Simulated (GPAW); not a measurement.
# Work function of H/Mo(100) at several levels, part 2 of 2

Aim: the work function of both faces of H/Mo(100), and its spread over functionals and bases.

GPAW 26.7.0; GPAW, PAW setups; slab in vacuum, relaxation (the session's first sound run).

So far, upper work function (eV): step 2 (relaxing the atoms, PBE, GPAW) 6.54; step 5 (self-consistent run: xc = "LDA") 6.68; step 6 (OptPBE vdW: xc = "optPBE-vdW", GPAW, PAW setups, GPAW) 6.76; step 7 (self-consistent run: xc = "revPBE") 6.47; step 8 (self-consistent run: xc = "RPBE") 6.47.

## Step 9: Real-space grid: mode = "fd"

A real-space grid is a second complete basis, so it checks the plane-wave result.

The input, run.py:

```python
import json
import numpy as np
from ase import Atoms
from gpaw import GPAW

slab = Atoms(
    ['Mo', 'Mo', 'Mo', 'Mo', 'Mo', 'H'],
    positions=[
        [0.00000, 0.00000, 9.00000],
        [1.57500, 1.57500, 10.57500],
        [0.00000, 0.00000, 12.15000],
        [1.57500, 1.57500, 13.80409],
        [-0.00000, 0.00000, 15.28890],
        [-0.00000, 0.00000, 17.02117]],
    cell=[[3.15, 0.0, 0.0], [0.0, 3.15, 0.0], [0.0, 0.0, 26.15]],
    pbc=[True, True, False])

slab.calc = GPAW(mode='fd', h=0.18, xc='PBE', kpts={'size': (10, 10, 1), 'gamma': True},
                 occupations={'name': 'fermi-dirac', 'width': 0.1}, nbands='160%',
                 convergence={'density': 1e-05}, maxiter=200,
                 poissonsolver={'dipolelayer': 'xy'},
                 symmetry={'tolerance': 1e-3}, txt='slab.txt')
result = {}
energy = slab.get_potential_energy()
fermi = slab.calc.get_fermi_level()
v = slab.calc.get_electrostatic_potential().mean((0, 1)) - fermi
n = slab.calc.get_pseudo_density().mean((0, 1))
L = slab.cell[2, 2]
z = np.arange(len(v)) * L / len(v)
low, high = slab.positions[:, 2].min(), slab.positions[:, 2].max()
below, above = np.interp([low - 6.8, high + 6.8], z, v)
slopes = [np.interp(x, z, np.gradient(v, z)) for x in (low - 6.8, high + 6.8)]
eps = np.array([[slab.calc.get_eigenvalues(k, s) for k in range(len(slab.calc.get_ibz_k_points()))]
                for s in range(slab.calc.get_number_of_spins())]) - fermi
top, bottom = eps[eps < 0].max(), eps[eps > 0].min()
dipole = slab.get_dipole_moment()[2]
print(f'energy {energy:.4f} eV, Fermi level {fermi:.4f} eV, dipole {dipole:.5f} e A')
print(f'potential 6.8 A off the faces, from the Fermi level: lower {below:.4f} eV, upper {above:.4f} eV')
print(f'slope of the potential there: lower {slopes[0]:.5f}, upper {slopes[1]:.5f} eV/A')
print(f'nearest levels on the mesh: {top:.4f} and {bottom:.4f} eV')
print('magnetic moment', round(slab.get_magnetic_moment(), 3))
result.update(energy=energy, fermi=fermi, dipole=dipole, below=below, above=above, slopes=slopes, edges=[top, bottom],
              z=z.tolist(), v=v.tolist(), n=n.tolist(), positions=slab.positions.tolist(),
              forces=slab.get_forces(apply_constraint=False).tolist(), moments=slab.get_magnetic_moments().tolist())
json.dump(result, open('result.json', 'w'))
```

Run with:

```
$ OMP_NUM_THREADS=1 OPENBLAS_NUM_THREADS=1 python run.py
```

It took 7.8 min on 1 thread of Intel Xeon 6975P-C (Granite Rapids), shared host; peak memory 1.1 GiB.

This step gave:

```
dipole along the normal                    : -0.1397 e·Å
levels nearest the Fermi level on the mesh : -8.11e-4, 4.13e-4 eV from the Fermi level
upper work function                        : 6.543 eV
lower work function                        : 3.996 eV
```

The upper face's work function is 6.543 eV, against 6.544 eV in the first plane-wave PBE run at this geometry.

## Step 10: Atomic orbitals: mode = "lcao"

Atom-centred orbitals end a few angstrom from the surface, which tests how much the density's tail matters.

Changes to run.py since step 9:

```diff
@@ -17,4 +17,4 @@
 
-slab.calc = GPAW(mode='fd', h=0.18, xc='PBE', kpts={'size': (10, 10, 1), 'gamma': True},
-                 occupations={'name': 'fermi-dirac', 'width': 0.1}, nbands='160%',
+slab.calc = GPAW(mode='lcao', basis='dzp', h=0.18, xc='PBE', kpts={'size': (10, 10, 1), 'gamma': True},
+                 occupations={'name': 'fermi-dirac', 'width': 0.1}, nbands='120%',
                  convergence={'density': 1e-05}, maxiter=200,
```

The job ended after 24 min (1 thread; peak memory 0.44 GiB).

Numbers from this step:

| Item | Value |
| --- | --- |
| dipole along the normal | -0.1422 e·Å |
| levels nearest the Fermi level on the mesh | -0.03432, 0.004713 eV from the Fermi level |
| upper work function | 6.566 eV |
| lower work function | 3.973 eV |

The electrostatic potential energy of an electron (without an applied field's), less the Fermi level, planar mean oscillates, so the rows of the table below give means over windows of 1.54 Å about each position, cut where the curve ends. Its maxima inside the range that stand out by 2 % of the span (Å: eV): 9.8: -7.53, 11.3: -7.93, 13.0: -6.57, 14.5: -9.10. Its minima: 9.0: -19.2, 10.6: -19.7, 12.2: -19.7, 13.8: -19.6, 15.3: -19.5.

Table of electrostatic potential energy of an electron (without an applied field's), less the Fermi level, planar mean by z; means over each step:

```csv
z (Å),"electrostatic potential energy of an electron (without an applied field's), less the Fermi level, planar mean (eV)"
0.77,4.01
2.31,3.97
3.85,3.97
5.39,3.95
6.93,3.37
8.47,-8.66
10.01,-13.2
11.55,-13.5
13.09,-12.3
14.63,-14.4
16.17,-3.26
17.71,5.55
19.25,6.56
20.79,6.57
22.33,6.57
23.87,6.57
25.41,6.57
```

The upper face's work function is 6.566 eV, against 6.544 eV in the first plane-wave PBE run at this geometry.

## Step 11: The ladder

Times are for 1 thread of Intel Xeon 6975P-C (Granite Rapids), shared host. Results by setting:

| no. | run | upper work function (eV) | lower work function (eV) | time | memory (GiB) |
| --- | --- | --- | --- | --- | --- |
| 1 | pw | 6.544 | 3.995 | 2.7 min | 0.36 |
| 2 | vdW DF2 | 6.972 | 4.436 | 2.9 min | 0.59 |
| 3 | LDA | 6.684 | 4.312 | 2.5 min | 0.37 |
| 4 | optPBE vdW | 6.761 | 4.228 | 2.9 min | 0.58 |
| 5 | revPBE | 6.471 | 3.843 | 3 min | 0.36 |
| 6 | RPBE | 6.474 | 3.821 | 3.2 min | 0.36 |
| 7 | fd | 6.543 | 3.996 | 7.8 min | 1.1 |
| 8 | lcao | 6.566 | 3.973 | 24 min | 0.44 |

## Step 12: Side by side

Results and costs are gathered.

This step: comparison of work functions, dipole and cost (GPAW 26.7.0).

Ladder, by row:

```csv
step,code,"work function, upper (eV)","work function, lower (eV)",dipole (e Å),wall time (s),peak memory (GiB),threads
pw,GPAW,6.544,3.995,-0.1397,163.5,0.36,1
vdW-DF2,GPAW,6.972,4.436,-0.139,171.7,0.59,1
LDA,GPAW,6.684,4.312,-0.1301,152.1,0.37,1
optPBE-vdW,GPAW,6.761,4.228,-0.1389,173.9,0.58,1
revPBE,GPAW,6.471,3.843,-0.1441,181.3,0.36,1
RPBE,GPAW,6.474,3.821,-0.1455,191.1,0.36,1
fd,GPAW,6.543,3.996,-0.1397,470.3,1.15,1
lcao,GPAW,6.566,3.973,-0.1422,1455,0.44,1
```

## Step 13: What came out

| Property | Result |
| --- | --- |
| work function, upper and lower face | 6.544 and 3.995 eV |
| dipole along the normal | -0.140 e Å |

What this shows: With plane waves and PBE the work function is 6.54 eV on the upper face and 4.00 eV on the lower. The two faces differ by 2.5 eV, the step that the slab's dipole makes (e p/(ε0 A) gives 2.5 eV), so the dipole layer is needed. Over the sound runs of the table the upper face's work function spans 6.471 (revPBE) to 6.972 eV (vdW-DF2). The cell of 9.92 Å² holds one H, started on one chosen site; other sites and coverages weren't tried. The in-plane lattice was kept as typed, which isn't the functional's own and leaves some strain; spin-orbit coupling and temperature are left out.

[Logs are printed without paths, hosts, clocks, repeated set-up lines and the standing remarks that a program may print on its own settings, such as how far it seeks lower states.]

[Hosts, paths, dates, database ids (printed as entryN), source tags and the programs' standing remarks are cut or masked in the printed files.]
